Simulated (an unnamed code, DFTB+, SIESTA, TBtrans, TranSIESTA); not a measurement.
# 1,7-heptanediamine between two Ag chains: electron transport, part 3 of 5

A study of how the conductance of 1,7-heptanediamine between two Ag chains changes with the level of theory. The current runs along the third cell vector; the first and last atoms are layers of the leads.

SIESTA 5.4.2, TranSIESTA 5.4.2, TBtrans 5.4.2, the unnamed code and DFTB+ 25.1; PBE, numerical atomic orbitals (DZP), PseudoDojo norm-conserving files converted to PSML; other levels are named step by step (the session's first sound run).

So far, transmission at the Fermi level: step 4 (transmission at zero bias, case PBE, DZP) 5.0e-6. Also open channels of the lead: step 4 1.000.

**6. The open system under bias, bias 0.25 V**

This step: PBE, numerical atomic orbitals (DZP), PseudoDojo norm-conserving files converted to PSML; open system by non-equilibrium Green functions (TranSIESTA 5.4.2).

The lower lead's level is set to +0.125 eV and the upper one's to -0.125 eV. The run starts from the density of the voltage before, since a large jump in bias often fails to converge.

Input file DEV.fdf:

```
SystemLabel DEV
NumberOfAtoms 37
NumberOfSpecies 4
%block ChemicalSpeciesLabel
  1 47 Ag
  2 1 H
  3 7 N
  4 6 C
%endblock ChemicalSpeciesLabel
LatticeConstant 1.0 Ang
%block LatticeVectors
  11.090681 0.000000 0.000000
  0.000000 12.076592 0.000000
  0.000000 0.000000 36.203921
%endblock LatticeVectors
AtomicCoordinatesFormat Ang
%block AtomicCoordinatesAndAtomicSpecies
  5.545340 6.038296 1.330000 1
  5.545340 6.038296 3.990000 1
  5.545340 6.038296 6.650000 1
  5.545340 6.038296 9.310000 1
  5.545340 6.038296 11.970000 1
  6.778488 4.248689 12.294445 2
  5.472885 3.711703 13.111410 2
  6.210537 4.414883 13.124142 3
  7.493629 3.250004 14.299252 2
  7.838702 4.985527 14.302644 2
  7.032924 4.243836 14.315846 4
  6.184202 4.412084 15.574966 4
  5.716254 5.404706 15.577282 2
  5.373071 3.672938 15.578782 2
  7.840681 4.984150 16.838829 2
  7.030514 4.244783 16.838831 4
  7.498026 3.252577 16.838953 2
  5.373927 3.673132 18.101959 2
  6.184176 4.412373 18.101960 4
  5.716746 5.404585 18.101960 2
  7.498025 3.252576 19.364966 2
  7.030512 4.244781 19.365090 4
  7.840678 4.984149 19.365094 2
  5.373069 3.672930 20.625136 2
  5.716246 5.404698 20.626638 2
  6.184198 4.412078 20.628954 4
  7.032919 4.243832 21.888075 4
  7.838698 4.985522 21.901276 2
  7.493623 3.250000 21.904671 2
  6.210531 4.414881 23.079778 3
  5.472876 3.711704 23.092508 2
  6.778481 4.248685 23.909476 2
  5.545340 6.038296 24.233921 1
  5.545340 6.038296 26.893921 1
  5.545340 6.038296 29.553921 1
  5.545340 6.038296 32.213921 1
  5.545340 6.038296 34.873921 1
%endblock AtomicCoordinatesAndAtomicSpecies
XC.Functional GGA
XC.Authors PBE
PAO.BasisSize DZP
PAO.EnergyShift 0.01 Ry
PAO.SplitNorm 0.15
Mesh.Cutoff 300 Ry
ElectronicTemperature 300 K
Spin non-polarized
MaxSCFIterations 120
SCF.MustConverge true
SCF.DM.Tolerance 0.002
SCF.H.Tolerance 0.03 eV
TS.SCF.DM.Tolerance 0.0001
TS.SCF.H.Tolerance 3.675e-04 Ry
SCF.Mixer.Method Pulay
SCF.Mixer.Weight 0.1
SCF.Mixer.History 4
WriteMullikenPop 1
%block kgrid.MonkhorstPack
  1 0 0 0.0
  0 1 0 0.0
  0 0 5 0.0
%endblock kgrid.MonkhorstPack
%block TS.Elecs
  Left
  Right
%endblock TS.Elecs
%block TS.Elec.Left
  HS ELEC.TSHS
  DM-init bulk
  chemical-potential Left
  semi-inf-direction -A3
  electrode-position 1
  bulk true
  Eta 0.0001 eV
  Out-of-core true
  tbt.Out-of-core false
%endblock TS.Elec.Left
%block TS.Elec.Right
  HS ELEC.TSHS
  DM-init bulk
  chemical-potential Right
  semi-inf-direction +A3
  electrode-position end -1
  bulk true
  Eta 0.0001 eV
  Out-of-core true
  tbt.Out-of-core false
%endblock TS.Elec.Right
%block TS.ChemPots
  Left
  Right
%endblock TS.ChemPots
%block TS.ChemPot.Left
  mu V/2
  contour.eq
    begin
      C-Left
      T-Left
    end
%endblock TS.ChemPot.Left
%block TS.Contour.C-Left
  part circle
  from -110.0 eV + V/2 to -10 kT + V/2
  points 40
  method g-legendre
%endblock TS.Contour.C-Left
%block TS.Contour.T-Left
  part tail
  from prev to inf
  points 10
  method g-fermi
%endblock TS.Contour.T-Left
%block TS.ChemPot.Right
  mu -V/2
  contour.eq
    begin
      C-Right
      T-Right
    end
%endblock TS.ChemPot.Right
%block TS.Contour.C-Right
  part circle
  from -110.0 eV - V/2 to -10 kT - V/2
  points 40
  method g-legendre
%endblock TS.Contour.C-Right
%block TS.Contour.T-Right
  part tail
  from prev to inf
  points 10
  method g-fermi
%endblock TS.Contour.T-Right
TS.Elecs.Neglect.Principal true
TS.Contours.Eq.Pole 2.5 eV
%block TS.Contours.nEq
  neq
%endblock TS.Contours.nEq
%block TS.Contour.nEq.neq
  part line
  from -|V|/2 - 5 kT to |V|/2 + 5 kT
  delta 0.02 eV
  method mid-rule
%endblock TS.Contour.nEq.neq
SaveElectrostaticPotential true
DM.UseSaveDM true
SolutionMethod transiesta
TS.Voltage 0.25 eV
TS.SCF.dQ.Converge false
TS.Contours.nEq.Eta 0.005 eV
```

Run with:

```bash
> OMP_NUM_THREADS=1 mpirun -n 2 siesta DEV.fdf > dzp.scf0.25.out
```

The log of the run:

```text
[set-up: chosen lines alone; mixer, timer, moment and ruler lines and repeats of a warning are left out throughout]
                           *  WELCOME TO SIESTA  *
reinit: Reading from file DEV.fdf
reinit: System Label: DEV
Semicore shell(s) with  8 electrons included in the valence for Ag
# WARNING: This information might be incomplete!
siesta: System type = chain
initatomlists: Number of atoms, orbitals, and projectors:     37   397   342
redata: Spin configuration                          = none
redata: Mesh Cutoff                                 =   300.0000 Ry
redata: Max. number of SCF Iter                     =      120
Total number of electrons:   246.000000
siesta: k-grid: Number of k-points = 3
ts: Voltage                                         =    0.2500 Volts
ts: Electronic temperature                          =  300.000000 K
ts: Solution method                                 =    BTD
ts:           >> Electrodes <<
ts: >> Left
ts:   Semi-infinite direction for electrode         = negative wrt. E3
ts:   Chemical shift                                =    0.125000 eV
ts:   Electronic temperature                        =  300.000000 K
ts:   Bulk H, S in electrode region                 =    T
ts: >> Right
ts:   Semi-infinite direction for electrode         = positive wrt. E3
ts:   Chemical shift                                =   -0.125000 eV
ts:   Electronic temperature                        =  300.000000 K
ts:   Bulk H, S in electrode region                 =    T
ts:            >> Residual contour <<
ts:    Number of poles                              =   16
ts:    Number of poles                              =   16
ts:          >> Equilibrium contour <<
ts:         >> non-Equilibrium contour <<
 Left principal cell is perfect!
 Right principal cell is perfect!
Attempting to read DM, EDM from TSDE file... Succeeded...
                     *  WELCOME TO TRANSIESTA  *
InitMesh: MESH = 120 x 128 x 384 = 5898240
InitMesh: Mesh cutoff (required, used) =   300.000   310.480 Ry
[...]
transiesta: Charge distribution, target =    246.00000
Total charge                  [Q]  :    245.76443
Device                        [D]  :    131.47088
Left                          [E1] :    56.64804
Left                 / device [C1] :     0.32276
Right                         [E2] :    56.64804
Right                / device [C2] :     0.32276
Other                         [O]  :      0.35196
Excess charge                [dQ]  : -2.35573E-01
ts-q:         D        E1        C1        E2        C2         dQ
ts-q:   131.468    56.648     0.327    56.648     0.320 -0.236E+00
[...]
iscf     Eharris(eV)        E_KS(eV)     FreeEng(eV)     dDmax    Ef(eV) dHmax(eV)
ts-scf:    1   -52539.887165   -52539.961005   -52539.961005  0.042298 -4.034436  0.617037
ts-q:   131.473    56.648     0.324    56.648     0.322 -0.234E+00
ts-scf:    2   -52540.035476   -52540.002094   -52540.002094  0.021356 -4.034436  0.133040
ts-q:   131.471    56.648     0.323    56.648     0.322 -0.235E+00
ts-scf:    3   -52539.995507   -52539.999150   -52539.999150  0.006820 -4.034436  0.015966
ts-q:   131.471    56.648     0.323    56.648     0.322 -0.235E+00
ts-scf:    4   -52539.995765   -52539.997586   -52539.997586  0.000798 -4.034436  0.009195
ts-q:   131.471    56.648     0.323    56.648     0.322 -0.236E+00
ts-scf:    5   -52539.996840   -52539.997278   -52539.997278  0.001261 -4.034436  0.002383
ts-q:   131.471    56.648     0.323    56.648     0.322 -0.235E+00
ts-scf:    6   -52539.999342   -52539.998247   -52539.998247  0.000157 -4.034436  0.001171
ts-q:   131.471    56.648     0.323    56.648     0.322 -0.235E+00
ts-scf:    7   -52539.998402   -52539.998322   -52539.998322  0.000037 -4.034436  0.000761
SCF Convergence by DM+H criterion
max |DM_out - DM_in|         :     0.0000365823
max |H_out - H_in|      (eV) :     0.0007613540
     Q(TS) - Q(dev)          :    -0.2353367657
SCF cycle converged after 7 iterations
[...]
siesta: E_KS(eV) =           -44145.7594
[...]
Max    1.476315    constrained
[...]
Max    1.476315    constrained
[...]
transiesta: Charge distribution, target =    246.00000
Total charge                  [Q]  :    245.76466
Device                        [D]  :    131.47104
Left                          [E1] :    56.64804
Left                 / device [C1] :     0.32311
Right                         [E2] :    56.64804
Right                / device [C2] :     0.32247
Other                         [O]  :      0.35196
Excess charge                [dQ]  : -2.35337E-01
[...]
siesta: Final energy (eV):
siesta:  Band Struct. =   -6867.483582
siesta:       Kinetic =   15981.211264
siesta:       Hartree =   40524.585005
siesta:         Edftu =       0.000000
siesta:       Eso     =       0.000000
siesta:    Ext. field =       0.000000
siesta:         Exch. =   -6660.908218
siesta:         Corr. =    -396.095304
siesta:     Bulk bias =       0.000000
siesta:   Exch.-corr. =   -7057.003523
siesta:  Ion-electron =  -97761.408285
siesta:       Ion-ion =    4166.856124
siesta:       Ekinion =       0.000000
siesta: D3 dispersion =       0.000000
siesta:         Total =  -44145.759414
ts:         E-dN  =      -0.087785
ts:     Band Stru =   -3234.355290
ts:       Kinetic =    7261.346686
ts:      Ion-elec =  -97435.782614
ts:         Total =  -52539.998322
siesta:         Fermi =      -4.034436
[...]
WARNING: BASIS_ENTHALPY and BASIS_HARRIS_ENTHALPY files are deprecated. They will be removed in future releases.
[...]
dhscf: Vacuum level (max, mean) =    0.162362   -0.616173 eV
[...]
Job completed
Job completed
```

Electrostatic, mean over the points within 1.5 Å of the atoms' projections. Potential energy less that at 0 V, bias 0.25 V against z:

```csv
z (Å),"potential energy less that at 0 V, bias 0.25 V (eV)"
0,0.125
1,0.123
2,0.121
3,0.119
4,0.117
5,0.115
6,0.115
7,0.114
8,0.112
9,0.109
10,0.108
11,0.106
12,0.0957
13,0.0835
14,0.0667
15,0.0492
16,0.0328
17,0.0170
18,0.00149
19,-0.0140
20,-0.0298
21,-0.0459
22,-0.0631
23,-0.0804
24,-0.0932
25,-0.104
26,-0.108
27,-0.109
28,-0.112
29,-0.114
30,-0.115
31,-0.116
32,-0.117
33,-0.119
34,-0.121
35,-0.123
36,-0.125
```

The open region is not held to a fixed charge; it ends 0.23 electron under neutrality, which is much: levels can be shifted.

**7. Transmission and current under bias, bias 0.25 V**

This step: PBE, numerical atomic orbitals (DZP), PseudoDojo norm-conserving files converted to PSML; open system by non-equilibrium Green functions (TBtrans 5.4.2).

The transmission is formed anew from the Hamiltonian under bias, and the current is its integral weighted by the difference of the leads' Fermi functions.

Input file TBT.fdf:

```
TS.Voltage 0.25 eV
%block TBT.k
  1 0 0 0.0
  0 1 0 0.0
  0 0 1 0.0
%endblock TBT.k
%block TBT.Contour.line
  from -2.0125 eV to 2.0125 eV
  delta 0.025 eV
  method mid-rule
%endblock TBT.Contour.line
TBT.T.Bulk true
TBT.DOS.Gf true
TBT.T.Eig 3
TBT.Elecs.Eta 0.0001 eV
TBT.DOS.A true
TBT.Current.Orb true
%include DEV.fdf
```

Run with:

```bash
> OMP_NUM_THREADS=1 mpirun -n 2 tbtrans TBT.fdf > dzp.tbt0.25.out
```

The log of the run:

```text
[set-up: chosen lines alone; mixer, timer, moment and ruler lines and repeats of a warning are left out throughout]
                           *  WELCOME TO TBtrans  *
reinit: Reading from file TBT.fdf
reinit: System Label: DEV
tbt: Number of transport k-points = 1
tbt: Electronic temperature (reference)             =  300.0000 K
tbt: Voltage                                        =    0.2500 Volts
tbt:           >> Electrodes <<
tbt: >> Left
tbt:   Chemical shift                               =    0.125000 eV
tbt:   Electronic temperature                       =  300.000000 K
tbt:   Electrode self-energy imaginary Eta          =  0.1000E-03 eV
tbt: >> Right
tbt:   Chemical shift                               =   -0.125000 eV
tbt:   Electronic temperature                       =  300.000000 K
tbt:   Electrode self-energy imaginary Eta          =  0.1000E-03 eV
ts:              >> TBtrans contour <<
 Left principal cell is perfect!
 Right principal cell is perfect!
Region (31): [A]-device
  [ 4 -- 34 ]
  [ 1 -- 3 ]
  [ 4 -- 6 ]
  [ 35 -- 37 ]
  [ 32 -- 34 ]
Region (5): [TRI] device region
tbt: Estimated file size of DEV.TBT.nc: 25.957 MB
[...]
Currents (ensure entire Fermi function window):
Left -> Right, V [V] / I [A]: 0.250000     V / 0.470400E-10 A
Left -> Right, V [V] / P [W]: 0.250000     V / -.623001E-11 W
```

This step gave:

- transmission at the Fermi level: 4.87e-6
- current: 9.41e-11 A, both spins

One spin; bias 0.25 V; set to 0 where a lead has no channel. Table of transmission by energy, zero at the mean Fermi level:

```csv
energy (eV),transmission
-2.000,4.6e-6
-1.800,2.0e-6
-1.600,3.7e-7
-1.400,0
-1.200,0
-1.000,0
-0.975,1.7e-5
-0.800,7.9e-6
-0.600,6.8e-6
-0.400,6.3e-6
-0.200,5.8e-6
0.000,4.9e-6
0.200,3.8e-6
0.400,2.8e-6
0.600,2.0e-6
0.800,1.4e-6
1.000,9.8e-7
1.200,7.1e-7
1.400,5.8e-7
1.600,5.8e-7
1.800,7.8e-7
2.000,1.5e-6
```

The current is 94.1 pA for both spins, so I/V is 4.9e-6 G0. TBtrans prints one spin, half of that. By hand: Landauer's sum over the window from -0.125 to 0.125 eV: T at five even points is 5.5e-6, 5.2e-6, 4.9e-6, 4.6e-6, 4.2e-6, Simpson's rule gives a mean of 4.9e-6, and I ≈ 77.48 µS × 4.9e-6 × 0.25 V = 94.2 pA, with sharp Fermi edges.

**8. The open system under bias, bias 0.5 V**

This step: PBE, numerical atomic orbitals (DZP), PseudoDojo norm-conserving files converted to PSML; open system by non-equilibrium Green functions (TranSIESTA 5.4.2).

The bias moves on to 0.5 V from the last converged density.

Changes to DEV.fdf since step 6:

```diff
@@ -162,3 +162,3 @@
 SolutionMethod transiesta
-TS.Voltage 0.25 eV
+TS.Voltage 0.5 eV
 TS.SCF.dQ.Converge false
```

Run with:

```bash
> OMP_NUM_THREADS=1 mpirun -n 2 siesta DEV.fdf > dzp.scf0.5.out
```

The log of the run:

```text
[...]
initatomlists: Number of atoms, orbitals, and projectors:     37   397   342
siesta: k-grid: Number of k-points = 3
ts: Voltage                                         =    0.5000 Volts
Attempting to read DM, EDM from TSDE file... Succeeded...
InitMesh: MESH = 120 x 128 x 384 = 5898240
[...]
iscf     Eharris(eV)        E_KS(eV)     FreeEng(eV)     dDmax    Ef(eV) dHmax(eV)
[...]
ts-scf:    4   -52539.991981   -52539.994090   -52539.994090  0.000895 -4.034436  0.009590
ts-q:   131.471    56.648     0.324    56.648     0.322 -0.235E+00
[...]
ts-q:   131.471    56.648     0.324    56.648     0.322 -0.235E+00
ts-scf:    7   -52539.995255   -52539.995221   -52539.995221  0.000038 -4.034436  0.000803
[...]
SCF Convergence by DM+H criterion
max |DM_out - DM_in|         :     0.0000378928
max |H_out - H_in|      (eV) :     0.0008032610
     Q(TS) - Q(dev)          :    -0.2351479593
SCF cycle converged after 7 iterations
Total charge                  [Q]  :    245.76485
Excess charge                [dQ]  : -2.35148E-01
siesta:         Total =  -44145.756313
siesta:         Fermi =      -4.034436
dhscf: Vacuum level (max, mean) =    0.287365   -0.615997 eV
Job completed
```

Electrostatic, mean over the points within 1.5 Å of the atoms' projections. The potential energy less that at 0 V, bias 0.5 V by z:

z (Å), potential energy less that at 0 V, bias 0.5 V (eV) and a bar from the least value:
```
        0      0.250 ##############################
        2      0.241 #############################
        4      0.234 #############################
        6      0.229 #############################
        8      0.224 ############################
       10      0.216 ############################
       12      0.191 ##########################
       14      0.134 #######################
       16      0.066 ###################
       18      0.003 ###############
       20     -0.059 ###########
       22     -0.126 #######
       24     -0.186 ####
       26     -0.217 ##
       28     -0.223 ##
       30     -0.230 #
       32     -0.234 #
       34     -0.242 #
       36     -0.250
```

The open region is not held to a fixed charge; it ends 0.23 electron under neutrality, which is much: levels can be shifted.

**9. Transmission and current under bias, bias 0.5 V**

This step: PBE, numerical atomic orbitals (DZP), PseudoDojo norm-conserving files converted to PSML; open system by non-equilibrium Green functions (TBtrans 5.4.2).

Changes to TBT.fdf since step 7:

```diff
@@ -1,2 +1,2 @@
-TS.Voltage 0.25 eV
+TS.Voltage 0.5 eV
 %block TBT.k
```

Run with:

```bash
> OMP_NUM_THREADS=1 mpirun -n 2 tbtrans TBT.fdf > dzp.tbt0.5.out
```

The log of the run:

```text
[set-up: chosen lines alone; mixer, timer, moment and ruler lines and repeats of a warning are left out throughout]
                           *  WELCOME TO TBtrans  *
reinit: Reading from file TBT.fdf
reinit: System Label: DEV
tbt: Number of transport k-points = 1
tbt: Electronic temperature (reference)             =  300.0000 K
tbt: Voltage                                        =    0.5000 Volts
tbt:           >> Electrodes <<
tbt: >> Left
tbt:   Chemical shift                               =    0.250000 eV
tbt:   Electronic temperature                       =  300.000000 K
[...]
tbt:   Electronic temperature                       =  300.000000 K
tbt:   Electrode self-energy imaginary Eta          =  0.1000E-03 eV
ts:              >> TBtrans contour <<
 Left principal cell is perfect!
 Right principal cell is perfect!
Region (31): [A]-device
  [ 4 -- 34 ]
  [ 1 -- 3 ]
  [ 4 -- 6 ]
  [ 35 -- 37 ]
  [ 32 -- 34 ]
Region (5): [TRI] device region
tbt: Estimated file size of DEV.TBT.nc: 25.957 MB
[...]
Currents (ensure entire Fermi function window):
Left -> Right, V [V] / I [A]: 0.500000     V / 0.890465E-10 A
Left -> Right, V [V] / P [W]: 0.500000     V / -.242434E-10 W
```

Numbers from this step:

* transmission at the Fermi level: 4.63e-6
* current: 1.78e-10 A, both spins

One spin; bias 0.5 V; set to 0 where a lead has no channel. Transmission against energy, zero at the mean Fermi level:

energy (eV), transmission and a bar:
```
   -2.000    0.00000 ######
   -1.800    0.00000 ##
   -1.600    0.00000 
   -1.400    0.00000 
   -1.325    0.00000 ####
   -1.200    0.00000 
   -1.000    0.00000 
   -0.850    0.00002 ##############################
   -0.800    0.00001 ###############
   -0.600    0.00001 #########
   -0.400    0.00001 ########
   -0.200    0.00001 #######
    0.000    0.00000 ######
    0.200    0.00000 #####
    0.400    0.00000 ###
    0.600    0.00000 ##
    0.800    0.00000 ##
    1.000    0.00000 #
    1.200    0.00000 #
    1.400    0.00000 #
    1.600    0.00000 #
    1.800    0.00000 #
    2.000    0.00000 ##
```

The current is 0.178 nA for both spins, so I/V is 4.6e-6 G0. TBtrans prints one spin, half of that. By hand: Landauer's sum over the window from -0.25 to 0.25 eV: T at five even points is 5.6e-6, 5.2e-6, 4.6e-6, 4.0e-6, 3.4e-6, Simpson's rule gives a mean of 4.6e-6, and I ≈ 77.48 µS × 4.6e-6 × 0.5 V = 0.178 nA, with sharp Fermi edges.

**10. The I-V curve**

This step: PBE, numerical atomic orbitals (DZP), PseudoDojo norm-conserving files converted to PSML; open system by non-equilibrium Green functions (SIESTA post-processed).

The currents of all voltages are gathered, beside the estimate that a fixed zero-bias T(E) would give.

Current through one cell, both spins against bias:

```csv
bias (V),self-consistent (pA),from the zero-bias transmission (pA)
0.000,0,0
0.250,94.1,95.7
0.500,178,190
```

(Continued in part 4 of 5.)

[Logs are printed without paths, hosts, clocks, repeated set-up lines and the standing remarks that a program may print on its own settings, such as how far it seeks lower states.]

[Hosts, paths, dates, database ids (printed as entryN), source tags and the programs' standing remarks are cut or masked in the printed files.]

[The hand estimate by Mott's formula is printed only where it lies within 25 % of the full integral.]
